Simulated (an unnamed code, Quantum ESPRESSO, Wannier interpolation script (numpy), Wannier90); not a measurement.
## free-standing triangular Cr monolayer, spacing 2.867 A: anisotropy of the anomalous Hall effect

The moments of free-standing triangular Cr monolayer, spacing 2.867 A are set along different axes. Does the Hall vector follow them, and does its size change?

Main program and level: unnamed code; PBEsol, plane waves, spinors with spin–orbit coupling; Wannier interpolation.

This is a report of a sequence of runs, with most program output left out.

### 1. Set-up

The cell holds 1 atom: 1 Cr. Cell: a = 2.867 Å, b = 2.867 Å, c = 14.000 Å, α = 90.0°, β = 90.0°, γ = 120.0°. model lattice. Vacuum lies along c.

 

### 2. SCF on spinors, the unnamed code

Anomalous and spin Hall currents need spin–orbit coupling here, so the states are spinors from the start. The run fixes the density and the energy scale for the windows of the Wannier step. With the coupling on, the direction of the moments lowers the symmetry and decides which components may be finite. A path through the zone is solved too, as a test for the model.

Starting order: parallel moments, majority spin along (0.00, 0.00, 1.00).

File input.yaml:

```yaml
crystal:
  lattice:
    - [2.867, 0.0, 0.0]
    - [-1.4335, 2.482895, 0.0]
    - [0.0, 0.0, 14.0]
  atoms:
    - { symbol: Cr, position: [0.0, 0.0, 0.5], spin: 2.5, spin_axis: [0.0, 0.0, 1.0] }
kpoints:
  mp_grid: { grid: [8, 8, 1] }
  band_path:
    path:
      - [0.0, 0.0, 0.0]
      - [0.4999999874, 1.69e-08, 0.0]
      - [0.3333333249, 0.3333333586, 0.0]
      - [0.0, 0.0, 0.0]
    npoints: 15
scf:
  occupations: { method: fermi_dirac, width: 0.05 }
  n_extra_bands: 14
  max_iter: 120
hamiltonian:
  xc: pbesol
  pseudopotentials: { kind: nc_fr }
magnetization:
  noncollinear: true
  spin_orbit: true
basis:
  ecutwfc: 1020.0
output:
  write_bands: true
  eigenvalues: true
checkpoint:
  write: ck
```

Command:

```sh
$ dft run input.yaml --threads 2 --pin off --max-ram 6144MiB --backend cpu --events-out ev --progress --plain --runs-dir out
```

Run time: 31 s. Hardware: 2 threads of Arm Neoverse V2, shared host; peak memory 0.79 GiB; 62 s of CPU time.

Numbers from this step:

```yaml
fermi_energy: -1.279 eV
magnetization: 4.518 μB
```

The run ends ferromagnetic, in the typed pattern.

The cutoff lies under the one recommended for these potentials, to save time; total energies need not be converged at it.

### 3. The Wannier set

The dense sums are done on a tight-binding model made from this coarse mesh. The frozen window covers the Fermi energy, where the model has to be best; the outer window reaches high to give the trial orbitals states to project on.

Trial orbitals: Cr 4s, Cr 4p and Cr 3d (18 spinor functions). The windows are counted from the Fermi energy of the run before: outer to 38.0 eV above it, frozen to 3.0 eV.

input.yaml, the sections that differ from step 2:

```yaml
kpoints:
  mp_grid: { grid: [8, 8, 1] }
checkpoint:
  read: ck
  post_process_only: true
output:
  wannier:
    kmesh: [6, 6, 1]
    projections:
      - { species: Cr, l: s, shell: 4 }
      - { species: Cr, l: p, shell: 4 }
      - { species: Cr, l: d, shell: 3 }
    seedname: w
    disentanglement:
      window: [-6.67, 36.72]
      frozen_window: [-6.67, 1.72]
      conv_tol: 1.0e-07
      mix: 0.5
    minimise: true
    conv_tol: 1.0e-05
    max_iter: 1500
    write_tb: true
    ahc: { kmesh: [18, 18, 1], sigma_tolerance_s_per_cm: 50.0 }
# crystal, scf, hamiltonian, magnetization, basis: as in step 2
```

This step gave:

```
gauge-invariant spread                         : 15.43 Å²
total spread                                   : 19.73 Å²
line searches of the spread                    : 51
subspace iterations                            : 106
mean miss of frozen states between mesh points : 0.01194 eV
```

### 4. Interpolation on dense meshes

The Berry curvature peaks sharply where spin–orbit coupling splits states near the Fermi energy, so the sum is repeated on finer meshes, and a temperature smooths the occupation step.

A script picks the subspace from the projections, lowers the spread by a short descent, and takes spin and orbital operators from the orthonormalised projections. Pairs of states closer than 0.02 eV are damped in the spin and orbital sums (the key broadening serves the optics alone). Meshes are rounded to multiples of the Wannier mesh, and the results are averaged over the point group, which imposes its zeros and equalities. The tops of the windows are set anew from the energies on the Wannier mesh. The key l_leaves_out drops the listed p shells from the orbital operator. The cell holds 14.0 Å along the normal, vacuum included. Logs give S/cm of that cell; tables and results give the sheet's conductance, and components with a current or field along the normal have no meaning. The axis is that of the majority spin, which the programs print as a positive magnetization.

File berry.in:

```
seed = w
model = projections
fermi_energy = -1.27876
temperature = 200
threads = 2
electrons = 6
moments = -0.000 0.000 3.521
meshes = 66 66 1  138 138 1  210 210 1
reduce_mesh = true
outer_window = -6.67 36.42
frozen_window = -6.67 1.72
subspace_iterations = 15
spread_steps = 150
start = atomic
l_leaves_out = 2  # p shells of the metals
broadening = 0.1
plane = -0.5 -0.5 -0.0  1 0 0  0 1 0
plane_points = 61
node_window = 0.2
node_mesh = 14
tight_binding_limit = true
bands_file = bands.tsv
path = 0 0 0  0.49999999 1.69e-08 0  0.33333332 0.33333336 0  0 0 0
check_window = 1.5
```

Command:

```sh
$ python berry.py berry.in
```

The job ended after 9.5 s (2 threads; peak memory 0.45 GiB; 13 s of CPU time).

Counting electrons on the dense mesh moves the Fermi energy by -41 meV from the typed one; the mesh and smearing of the self-consistent run and the miss of the model all enter. All sums of the script use the moved value.

The model follows the run's bands within 1.5 eV of the Fermi energy to 14 meV r.m.s. and 82 meV at worst, inside the 50 and 400 meV that were set as limits.

On the meshes from coarse to fine the Hall conductance at 200 K reads -0.348, -0.352 and -0.342 e²/h. The last step changes it by about 3 %, so at the Fermi energy the sum has settled for this model.

On the meshes from coarse to fine the spin Hall component z:xy at 200 K reads 0.150, 0.146 and 0.145 (hbar/e) e²/h. The last step changes it by about 1 %, so at the Fermi energy the sum has settled for this model.

T = 200 K, mesh [210, 210, 1]. The anomalous Hall conductivity, xy by shift of the Fermi energy, zero at the neutral filling:

| shift of the Fermi energy (eV) | anomalous Hall conductivity, xy (e²/h) |
| --- | --- |
| -1.50 | -0.005 |
| -1.35 | 1.12 |
| -1.20 | 0.905 |
| -1.05 | 0.289 |
| -0.95 | -0.12 |
| -0.80 | 0.054 |
| -0.65 | 0.226 |
| -0.50 | -0.773 |
| -0.35 | -0.089 |
| -0.20 | -0.176 |
| -0.05 | -0.709 |
| 0.00 | -0.342 |
| 0.05 | -0.219 |
| 0.20 | -0.172 |
| 0.35 | -0.28 |
| 0.50 | -1.49 |
| 0.65 | -0.228 |
| 0.80 | -0.249 |
| 0.95 | -0.087 |
| 1.05 | 0.313 |
| 1.20 | -0.024 |
| 1.35 | -0.043 |
| 1.50 | -0.213 |

T = 200 K, mesh [210, 210, 1]. The spin Hall conductivity, z:xy by shift of the Fermi energy, zero at the neutral filling:

| shift of the Fermi energy (eV) | spin Hall conductivity, z:xy ((hbar/e) e²/h) |
| --- | --- |
| -1.50 | -0.108 |
| -1.40 | -0.273 |
| -1.35 | -0.452 |
| -1.25 | -0.311 |
| -1.20 | -0.438 |
| -1.10 | -0.255 |
| -1.00 | -0.094 |
| -0.95 | -0.066 |
| -0.85 | -0.035 |
| -0.75 | -0.021 |
| -0.70 | -0.027 |
| -0.60 | -0.083 |
| -0.55 | 0.039 |
| -0.45 | -0.013 |
| -0.35 | 0.016 |
| -0.30 | 0.036 |
| -0.20 | 0.08 |
| -0.10 | 0.266 |
| -0.05 | 0.263 |
| 0.00 | 0.145 |
| 0.05 | 0.096 |
| 0.10 | 0.079 |
| 0.20 | 0.072 |
| 0.30 | 0.089 |
| 0.35 | 0.115 |
| 0.45 | 0.422 |
| 0.55 | 0.285 |
| 0.60 | 0.137 |
| 0.70 | 0.048 |
| 0.75 | 0.02 |
| 0.85 | -0.149 |
| 0.95 | -0.033 |
| 1.00 | 0.023 |
| 1.10 | 0.052 |
| 1.20 | 0.008 |
| 1.25 | 0.007 |
| 1.35 | 0.014 |
| 1.40 | 0.051 |
| 1.50 | 0.068 |

### 5. Self-consistent run, the unnamed code

The moments are set along another axis, and the chain is run anew.

Starting order: parallel moments, majority spin along (1.00, 0.00, 0.00).

input.yaml, the sections that differ from step 3:

```yaml
crystal:
  lattice:
    - [2.867, 0.0, 0.0]
    - [-1.4335, 2.482895, 0.0]
    - [0.0, 0.0, 14.0]
  atoms:
    - { symbol: Cr, position: [0.0, 0.0, 0.5], spin: 2.5, spin_axis: [1.0, 0.0, 0.0] }
kpoints:
  mp_grid: { grid: [8, 8, 1] }
  band_path:
    path:
      - [0.0, 0.0, 0.0]
      - [0.4999999874, 1.69e-08, 0.0]
      - [0.3333333249, 0.3333333586, 0.0]
      - [0.0, 0.0, 0.0]
    npoints: 15
output:
  write_bands: true
  eigenvalues: true
checkpoint:
  write: ck
# scf, hamiltonian, magnetization, basis: as in step 3
```

Command:

```sh
$ dft run input.yaml --threads 2 --pin off --max-ram 6144MiB --backend cpu --events-out ev --progress --plain --runs-dir out
```

It took 42 s on 2 threads; peak memory 0.86 GiB; 85 s of CPU time.

Read from the output:

```yaml
fermi_energy: -1.279 eV
magnetization: 4.518 μB
```

The run ends ferromagnetic, in the typed pattern.

### 6. The Wannier set

The Wannier step is made anew for this run.

Trial orbitals: Cr 4s, Cr 4p and Cr 3d (18 spinor functions). The windows are counted from the Fermi energy of the run before: outer to 38.0 eV above it, frozen to 3.0 eV.

input.yaml, the sections that differ from step 5:

```yaml
kpoints:
  mp_grid: { grid: [8, 8, 1] }
checkpoint:
  read: ck
  post_process_only: true
output:
  wannier:
    kmesh: [6, 6, 1]
    projections:
      - { species: Cr, l: s, shell: 4 }
      - { species: Cr, l: p, shell: 4 }
      - { species: Cr, l: d, shell: 3 }
    seedname: w
    disentanglement:
      window: [-6.67, 36.72]
      frozen_window: [-6.67, 1.72]
      conv_tol: 1.0e-07
      mix: 1.0
    minimise: true
    conv_tol: 1.0e-05
    max_iter: 1500
    write_tb: true
    ahc: { kmesh: [18, 18, 1], sigma_tolerance_s_per_cm: 10.0 }
# crystal, scf, hamiltonian, magnetization, basis: as in step 5
```

This step gave:

```
gauge-invariant spread                         : 15.43 Å²
total spread                                   : 19.73 Å²
line searches of the spread                    : 64
subspace iterations                            : 60
mean miss of frozen states between mesh points : 0.01197 eV
```

### 7. Berry-phase sums

The script again builds its own model from the overlaps and sums it.

Edit berry.in of step 4 so:

```diff
@@ -2,3 +2,3 @@
 model = projections
-fermi_energy = -1.27876
+fermi_energy = -1.27892
 temperature = 200
@@ -6,3 +6,3 @@
 electrons = 6
-moments = -0.000 0.000 3.521
+moments = 3.522 0.000 -0.000
 meshes = 66 66 1  138 138 1  210 210 1
@@ -14,4 +14,3 @@
 start = atomic
-l_leaves_out = 2  # p shells of the metals
-broadening = 0.1
+broadening = 0.2
 plane = -0.5 -0.5 -0.0  1 0 0  0 1 0
```

Command:

```sh
$ python berry.py berry.in
```

The job ended after 13 s (2 threads; peak memory 0.45 GiB; 19 s of CPU time).

Counting electrons on the dense mesh moves the Fermi energy by -40 meV from the typed one; the mesh and smearing of the self-consistent run and the miss of the model all enter. All sums of the script use the moved value.

The model follows the run's bands within 1.5 eV of the Fermi energy to 13 meV r.m.s. and 80 meV at worst, inside the 50 and 400 meV that were set as limits.

The magnetic point group allows no Hall current in the plane, so the Hall and Nernst sums vanish at every filling.

### 8. Side by side

| run | Hall conductance, xy (e²/h) | miss along the path near the Fermi energy, r.m.s. (eV) |
| --- | --- | --- |
| spin along (0.00, 0.00, 1.00) | -0.342 | 0.0137 |
| spin along (1.00, 0.00, 0.00) | 0 | 0.0133 |

### 9. Summary of results

```json
{"Hall conductance, xy, spin along (0.00, 0.00, 1.00)": "-0.342 e²/h", "Hall conductance, xy, spin along (1.00, 0.00, 0.00)": "0 e²/h"}
```

The sheet's Hall conductance is -0.342 e²/h with the spin along the normal and 0 e²/h with it in the plane, where the symmetry of this direction forbids it at every filling. The key l_leaves_out is set in some of the runs alone, so the orbital Hall values in their logs rest on different operators. The free energy is lowest for spin along (0.00, 0.00, 1.00), by 0.18 meV a cell; on these meshes that difference is a rough guide at best. Only the intrinsic part is computed; wherever there are carriers, scattering adds side-jump and skew parts of either sign. The typed magnetic state was kept; it was not shown to be the lowest, and a real sample may order otherwise. The atoms were not relaxed.

[Logs and program files are shortened in this print: banners, set-up blocks, solver, clock and traceback lines can be left out without a mark of their own.]

[Logs are printed without paths, hosts, clocks, repeated set-up lines and the standing remarks that a program may print on its own settings, such as how far it seeks lower states.]

[Hosts, paths, dates, database ids (printed as entryN), source tags and the programs' standing remarks are cut or masked in the printed files.]

[Where a cell is said to come from a database of computed structures, the database is the Materials Project.]

[Lattice constants of own cells that a recipe calls measured were typed without a cited source.]

[This study's Quantum ESPRESSO runs used version 7.5.]
